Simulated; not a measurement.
Records of electronic-structure calculations.

```
! title: Fe3As: relaxing a made-up structure
! method: DFT, PBE, plane-wave PAW, files of the set soft_1, scalar-relativistic, ferromagnetic start, cell and ions relaxed at zero pressure; PAW set soft_1 (and 1 further level or step)
! program: unnamed code
! settings of one run: cutoff 420 eV, 8×8×7 k-mesh, Fermi-Dirac occupations, smearing width 0.05 eV, collinear spin, PAW set soft 1, starting moments 0 0 3 3 3 3 3 3 μB
! cost: 2 runs, 8.5 min in all on 4 threads of Arm Neoverse V2, shared host (the runs of this entry)
! notes: The run is spin-polarised, with a total moment of 12.90 μB a cell (absolute 13.82). Bands cross the Fermi level, so it is a metal or semimetal at this level.
! space group, relaxed: Cmcm
! conventional cell: a = 3.066, b = 16.542, c = 3.949 Å; α = 90.0°, β = 90.0°, γ = 90.0°
! volume per atom: 12.52 Å³ (guess 14.61)
! total moment: 12.90 μB in the cell of 8 atoms
CELL_PARAMETERS angstrom
1.53295 -8.27118 0.00000
1.53295 8.27118 0.00000
0.00000 0.00000 3.94923
ATOMIC_POSITIONS crystal
As 0.66665 0.33335 0.25000
As 0.33335 0.66665 0.75000
Fe 0.80973 0.19027 0.25000
Fe 0.19027 0.80973 0.75000
Fe 0.05714 0.94286 0.25000
Fe 0.94286 0.05714 0.75000
Fe 0.43827 0.56173 0.25000
Fe 0.56173 0.43827 0.75000
```

[Logs are printed without paths, hosts, clocks, repeated set-up lines and the standing remarks that a program may print on its own settings, such as how far it seeks lower states.]

[Hosts, paths, dates, database ids (printed as entryN), source tags and the programs' standing remarks are cut or masked in the printed files.]
